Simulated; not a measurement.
# K2AlGaO4 (built on the sites of a database entry of KAlO2), mode at q = (0, 0, -0.5) of 210.2i cm⁻¹, pattern of space group no. 161: energy from the parent against largest atomic shift, fitted and tested on a withheld row

System: K2AlGaO4 (built on the sites of a database entry of KAlO2), mode at q = (0, 0, -0.5) of 210.2i cm⁻¹, pattern of space group no. 161, 4 K, 2 Ga, 2 Al and 8 O in the cell. Cell as run: a = 5.702, b = 5.702, c = 9.876 Å, angles 90.0, 73.2, 60.0°, 16 atoms. From the study “What K2AlGaO4 (built on the sites of a database entry of KAlO2) distorts into”.

Method: DFT LDA, scalar-relativistic, plane waves, PAW. Settings shared by all rows: cutoff 420 eV. Of the 4 patterns followed to their end from this parent, this one ends 28.2 meV/atom above the lowest, I-4. Another end point lies within 1 meV/atom; how such a difference moves with mesh and cutoff was not tested. Each path keeps the symmetry of its pattern, so a lower phase may lie along a pattern not tried. The volume moved by more than a tenth on the k mesh of the start, so the energy gain is rough. The starting cell was built on a prototype and not taken from a measurement, so the phase need not exist.

Results; the value marked ? is withheld:

```
largest atomic shift (Å)  energy from the parent (meV/atom)
                       0                               0.00
                    0.04                              -0.78
                    0.08                              -3.08
                    0.14                                  ?
                    0.22                             -21.14
                    0.32                             -39.34
                    0.45                             -60.00
                     0.6                             -64.22
```

Q: Fit the rows given and predict the energy from the parent at largest atomic shift = 0.14 Å.

**Law.** Measured from the parent, where it is zero, the energy is expanded in even powers of the amplitude, as for a mode whose two signs are alike. In symbols, E = c2 u² + c4 u⁴ + c6 u⁶, with energy from the parent in meV/atom.

**Fit.** Least squares on 6 rows gives c2 = -485.272, c4 = 1037.48 and c6 = -513.986.

```
largest atomic shift (Å)  computed      fit  computed − fit
                    0.04     -0.78   -0.774          -0.006
                    0.08     -3.08   -3.063          -0.017
                    0.22    -21.14  -21.115          -0.025
                    0.32    -39.34  -39.365           0.025
                    0.45    -60.00  -59.992          -0.008
                     0.6    -64.22  -64.221           0.001
```

The quadratic term is negative, so the parent is unstable along this mode; the fit's minimum lies at u = 0.549 Å, 66.1 meV/atom down.

**Prediction.** At largest atomic shift = 0.14 Å the law predicts -9.117 meV/atom. The computed value is -9.15 meV/atom, 0.033 below the prediction. The row lies between fitted rows, so this is an interpolation. The miss is 2 times the rms residual of the fit, 0.016.

Measured cost of this study's runs, whether or not they are used above (LDA, K2AlGaO4, cutoff 420 eV), all on 8 threads of Intel Xeon Platinum 8488C (Sapphire Rapids), shared host:

| run | atoms | k-mesh | q-mesh | runs | wall time |
| --- | --- | --- | --- | --- | --- |
| SCF | 8 | 4×4×4 | – | 1 | 0.77 s |
| cell relaxation | 8 | 4×4×4 | – | 3 | 2.5 to 5.5 s each |
| DFPT phonons | 8 | 4×4×4 | – | 1 | 31 s |
| DFPT phonons | 8 | 4×4×4 | 4×4×4 | 1 | 5.3 min |
| SCF | 16 | 6×6×6 | – | 8 | 7.4 to 11 s each |

[Logs are printed without paths, hosts, clocks, repeated set-up lines and the standing remarks that a program may print on its own settings, such as how far it seeks lower states.]

[Hosts, paths, dates, database ids (printed as entryN), source tags and the programs' standing remarks are cut or masked in the printed files.]
